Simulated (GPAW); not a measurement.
An input for GPAW 26.7.0 (NiSe2 (1T monolayer)):

```python
import json
import numpy as np
from gpaw.mpi import world
from gpaw import GPAW

calc = GPAW('gs.gpw').fixed_density(kpts={'size': (12, 12, 1), 'gamma': True},
    nbands=56,
    convergence={'bands': 48},
    txt='nscf.txt')
calc.write('full.gpw', mode='all')
res = {}
kpts = calc.get_ibz_k_points()
res['kpts'] = kpts
res['eigenvalues'] = [calc.get_eigenvalues(kpt=k) for k in range(len(kpts))]
res['n_electrons'] = calc.get_number_of_electrons()

if world.rank == 0:
    with open('result.json', 'w') as f:
        json.dump(res, f, default=lambda x: x.tolist())
```

```sh
mpirun -n 8 gpaw python run.py
```

The stored states that it reads are on a 12×12×1 mesh. The cell holds 3 atoms: 1 Ni and 2 Se. Its edges and angles: a = 3.451 Å, b = 3.451 Å, c = 13.900 Å, α = 90.0°, β = 90.0°, γ = 120.0°. Vacuum lies along c.

Question: How long will it take on 8 MPI ranks of Arm Neoverse V1, shared host, and how much memory?

It took 27 s; on shared hardware allow 14 s to 54 s. Peak host memory was 1.5 GiB.

[Paths, hosts, dates, memory and timing lines, banners, echoed tables and standing remarks are left out of the program output.]

[Logs are printed without paths, hosts, clocks, repeated set-up lines and the standing remarks that a program may print on its own settings, such as how far it seeks lower states.]

[Runs of the session that timed out or met a known fault of the program may be left out.]

[Hosts, paths, dates, database ids (printed as entryN), source tags and the programs' standing remarks are cut or masked in the printed files.]
